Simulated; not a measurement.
Entries from a set of simulations; values are calculated unless marked as measured.

```cif
data_bibr3
_symmetry_space_group_name_H-M 'P 1'
_symmetry_Int_Tables_number 1
_cell_length_a 7.1525
_cell_length_b 7.1525
_cell_length_c 27.7768
_cell_angle_alpha 90.000
_cell_angle_beta 90.000
_cell_angle_gamma 120.000
_cell_volume 1230.65
loop_
_atom_site_label
_atom_site_type_symbol
_atom_site_fract_x
_atom_site_fract_y
_atom_site_fract_z
_atom_site_occupancy
Br1 Br 0.65391 0.00000 0.32401 1
Br2 Br 0.00000 0.65391 0.32401 1
Br3 Br 0.34609 0.34609 0.32401 1
Bi4 Bi 0.33333 0.66667 0.38488 1
Bi5 Bi 0.66667 0.33333 0.38488 1
Br6 Br 0.33458 0.00000 0.44396 1
Br7 Br 0.00000 0.33458 0.44396 1
Br8 Br 0.66542 0.66542 0.44396 1
Br9 Br 0.66542 0.00000 0.55604 1
Br10 Br 0.00000 0.66542 0.55604 1
Br11 Br 0.33458 0.33458 0.55604 1
Bi12 Bi 0.33333 0.66667 0.61512 1
Bi13 Bi 0.66667 0.33333 0.61512 1
Br14 Br 0.34609 0.00000 0.67599 1
Br15 Br 0.00000 0.34609 0.67599 1
Br16 Br 0.65391 0.65391 0.67599 1
_calc_subject 'BiBr3 bilayer (AA) in a perpendicular field'
_calc_method 'plane-wave DFT, PBE-D3(BJ), built-in PAW (and 1 further level or step)'
_calc_program 'unnamed code'
_calc_settings_of_one_run 'cutoff 420 eV, 12×12×1 k-mesh, Fermi-Dirac occupations, smearing width 0.02585 eV, 2 layers, stack BiBr3 bilayer (AA), PAW set soft 2'
_calc_cost '9 runs, 33 min in all on 4 threads of Arm Neoverse V1, shared host (the runs of this entry)'
_calc_notes 'The program’s warnings: xc potential rough in thin density. Semilocal functionals give gaps that are too small, and excitons are not included. Spin-orbit coupling is left out, which matters for the bands of elements this heavy.'
_calc_gap_without_field '2.82 eV'
_calc_ionisation_energy_upper_face '7.09 eV'
_calc_electron_affinity_upper_face '4.27 eV'
_calc_equivalent_conductor_thickness_atoms_held '9.73 Å'
```

[Logs are printed without paths, hosts, clocks, repeated set-up lines and the standing remarks that a program may print on its own settings, such as how far it seeks lower states.]

[Hosts, paths, dates, database ids (printed as entryN), source tags and the programs' standing remarks are cut or masked in the printed files.]

[Maps of the electrostatic potential energy from the program leave out the sawtooth potential of an applied field or a dipole correction, so their vacuum need not be flat; planar profiles and work functions include it.]
